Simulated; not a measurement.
# Photoemission of Si(111) with OH on 25 % of the top atoms and H on the rest, part 4 of 4

Aim: core-level components, unfolded bands and work function of Si(111) with OH on 25 % of the top atoms and H on the rest.

DFT, PBE, plane-wave PAW, scalar-relativistic; PAW set soft_1.

So far. Step 3 (Layer-resolved bands, DOS and potential): The largest force component on a free atom is 0.024 eV/Å, so the atoms are at rest for these settings too.

### Step 7. Z+1 stand-in on atom 18

System of this step: Si23PH8O. The cell holds 33 atoms: 8 H, 1 O, 23 Si and 1 P. Cell: a = 7.679 Å, b = 7.679 Å, c = 24.634 Å, α = 90.0°, β = 90.0°, γ = 60.0°. It derives from Si. Regions: ad, 5 atoms (1 O and 4 H); L1, 4 atoms (4 Si); L2, 4 atoms (4 Si); L3, 4 atoms (4 Si); mid, 4 atoms (1 P and 3 Si); rest, 12 atoms (8 Si and 4 H). Vacuum lies along c.

The same swap on atom 18.

input.yaml reads:

```yaml
crystal:
  lattice:
    - [7.6791796437, 0.0, 0.0]
    - [3.8395898218, 6.6503646517, 0.0]
    - [0.0, 0.0, 24.6337769138]
  atoms:
    - { symbol: H, position: [0.0618780063, 0.0458636112, 0.7195419571] }
    - { symbol: O, position: [-0.0076557484, -0.0104479256, 0.6997293297] }
    - { symbol: H, position: [0.4972512867, 0.0001732637, 0.6917466766] }
    - { symbol: H, position: [0.0007656549, 0.4968581185, 0.6917961457] }
    - { symbol: H, position: [0.5005312605, 0.5001127913, 0.691733165] }
    - { symbol: Si, position: [-0.0001128974, -0.0015870533, 0.6316278413] }
    - { symbol: Si, position: [0.4992219432, -0.0003786681, 0.6306394127] }
    - { symbol: Si, position: [0.0001579046, 0.4986199652, 0.6307025049] }
    - { symbol: Si, position: [0.5005492192, 0.4996298753, 0.6306981061] }
    - { symbol: Si, position: [0.8337894378, 0.331717282, 0.5992771802] }
    - { symbol: Si, position: [0.3335658862, 0.3331152103, 0.5994497405] }
    - { symbol: Si, position: [0.8332173211, 0.8325306465, 0.5998501871] }
    - { symbol: Si, position: [0.3328463034, 0.832758116, 0.5991555391] }
    - { symbol: Si, position: [0.8337631286, 0.3328507925, 0.5033844107] }
    - { symbol: Si, position: [0.3335404912, 0.3331798502, 0.5035761854] }
    - { symbol: Si, position: [0.8337696393, 0.8334647693, 0.5037351999] }
    - { symbol: Si, position: [0.3333328021, 0.8333457485, 0.5032946492] }
    - { symbol: P, position: [0.1669289633, 0.1666392985, 0.4710113588] }
    - { symbol: Si, position: [0.6667788591, 0.1665543364, 0.4710816602] }
    - { symbol: Si, position: [0.1668457195, 0.666449338, 0.4710791939] }
    - { symbol: Si, position: [0.6670987401, 0.6665977744, 0.4711072947] }
    - { symbol: Si, position: [0.166666667, 0.166666667, 0.375247085] }
    - { symbol: Si, position: [0.666666667, 0.166666667, 0.375247085] }
    - { symbol: Si, position: [0.166666667, 0.666666667, 0.375247085] }
    - { symbol: Si, position: [0.666666667, 0.666666667, 0.375247085] }
    - { symbol: Si, position: [0.0, 0.0, 0.343430893] }
    - { symbol: Si, position: [0.5, 0.0, 0.343430893] }
    - { symbol: Si, position: [0.0, 0.5, 0.343430893] }
    - { symbol: Si, position: [0.5, 0.5, 0.343430893] }
    - { symbol: H, position: [0.0, 0.0, 0.284162677] }
    - { symbol: H, position: [0.5, 0.0, 0.284162677] }
    - { symbol: H, position: [0.0, 0.5, 0.284162677] }
    - { symbol: H, position: [0.5, 0.5, 0.284162677] }
kpoints:
  mp_grid: { grid: [3, 3, 1] }
scf:
  occupations: { method: fermi_dirac, width: 0.02 }
  n_extra_bands: 25
hamiltonian:
  xc: pbe
  pseudopotentials: { kind: paw, paw: { folder: soft_1 } }
output:
  forces: true
  write_potential: true
  volumetric_format: []
efield:
  axis: 3
  dipole_correction: true
```

The run is started by

```sh
$ dft run input.yaml --threads 4 --pin off --max-ram 11264MiB --backend cpu --events-out ev --progress --plain --runs-dir out
```

Numbers of over 12 decimals in the logs are rounded to 6 here.

Log:

```text
[...]
Crystal: 33 atoms, lattice volume = 1258.031 Å³
Basis set: ecut = 420 eV, 24545 PW (Γ), exchange–correlation on 108×108×360 points (8 copies of the dense FFT grid, shifted against one another)
Bands: 81, of which v1, the nominal top of the filled ones, is band 56 counted from 1 (55 counted from 0)
Symmetry: 1 space group operations
[...]
k-point 1: bands = [... 52 lower, -1.4881, -1.2677, -0.8227, 0.6893, 1.3047, 1.4718, 1.5355, 1.6530, ... 21 higher]
  k-point 2: bands = [... 52 lower, -1.4865, -1.2633, -0.8195, 0.6899, 1.3059, 1.4710, 1.5346, 1.6534, ... 21 higher]
  k-point 4: bands = [... 52 lower, -1.7616, -1.5641, -1.5201, 1.6758, 1.6910, 1.8799, 2.0865, 2.1861, ... 21 higher]
[key lines of the parts left out:]
SCF converged after 15 iterations
Free energy (F): -16072.890678 eV
Fermi energy:    0.692411 eV
Dipole field:    D = -0.002780 V/Å  (p = -0.019325 e·Å, saw-weighted, corrected)
Work function:   Φ+ = 3.6289 eV   Φ− = 3.5605 eV
```

The job ended after 22 s (4 threads of Intel Xeon 6975P-C (Granite Rapids), shared host; peak memory 2.3 GiB).

Numbers from this step:

```yaml
free_energy: -16072.8907 eV
energy_at_zero_smearing: -16072.8789 eV
smearing_term_ts: 0.02354 eV
fermi_energy: 0.6924 eV
```

### Step 8. Shifts from the Z+1 runs

An atom with a screened core hole acts like the next element, so the difference of two such total energies is the shift between the two sites; positive is more bound. Shifts count from the last listed atom of each element.

```tsv
atom	region	replaced by	shell meant	free energy (eV)	shift (eV)
Si6	layer 1	P	2p	-16072.011	+0.88
Si9	layer 1	P	2p	-16072.711	+0.18
Si10	layer 2	P	2p	-16072.941	-0.05
Si18	middle	P	2p	-16072.891	+0.00
```

The stand-in's nearest image is 7.7 Å away. The method gives no absolute levels and the same shift for every shell of an atom.

### Step 9. Summary of results

```yaml
ionisation_potential: 4.62 eV
electron_affinity_kohn_sham: 3.54 eV
si_core_shifts_among_the_listed_atoms_from_the_last_listed_one: -0.05 to +0.88 eV
```

What this shows: The valence top of Si(111) with OH on 25 % of the top atoms and H on the rest lies 4.62 eV below the vacuum and the lowest empty level 3.54 eV. Only the strongest levels a point were stored, too few to count surface states. Core shifts by the Z+1 route: Si -0.05 to +0.88 eV. Among the sites run, the most bound Si 2p level is that of Si6 (layer 1), bonded to 3 Si and 1 O; the least bound, 0.93 eV shallower, that of Si10 (layer 2), bonded to 4 Si. That is the order that electronegative neighbours give as a rule, though screening of the hole enters too. With the next element in place the extra electron enters the lowest empty band of the cell, and its attraction to the stand-in enters the order. At 21.2 eV the valence spectrum has its highest listed peaks within 10.8 eV at 1.7 eV (mixed, Si 3p leading), 2.3 eV (mixed, Si 3p leading), 2.9 eV (mixed, O 2p leading), 3.8 eV (O 2p) and 5.2 eV (O 2p). At 1486.7 eV the valence spectrum has its highest listed peaks within 13 eV at 1.7 eV (Si 3p), 3.7 eV (Si 3p), 6.0 eV (Si 3s), 6.6 eV (Si 3s) and 9.2 eV (Si 3s). The shell named is the one with most of the intensity, cross sections included, not always the one with most states there. In the main run, from 1486.7 eV towards hard X-rays the Si 3s share grows by 23 points, as its cross section falls more slowly with photon energy than those of the shells it gains on. The spectra rest on a 3×3×1 mesh, so closely spaced maxima can be ripples of the mesh. The slab's own atoms span 7.1 Å, so bulk bands appear as a few quantum-well levels, and states of the two faces can mix. The affinity uses the Kohn–Sham gap, which is too small, so the true affinity is lower and the true ionisation potential usually higher.

[Logs are printed without paths, hosts, clocks, repeated set-up lines and the standing remarks that a program may print on its own settings, such as how far it seeks lower states.]

[Hosts, paths, dates, database ids (printed as entryN), source tags and the programs' standing remarks are cut or masked in the printed files.]

[Maps of the electrostatic potential energy from the program leave out the sawtooth potential of an applied field or a dipole correction, so their vacuum need not be flat; work functions include it.]
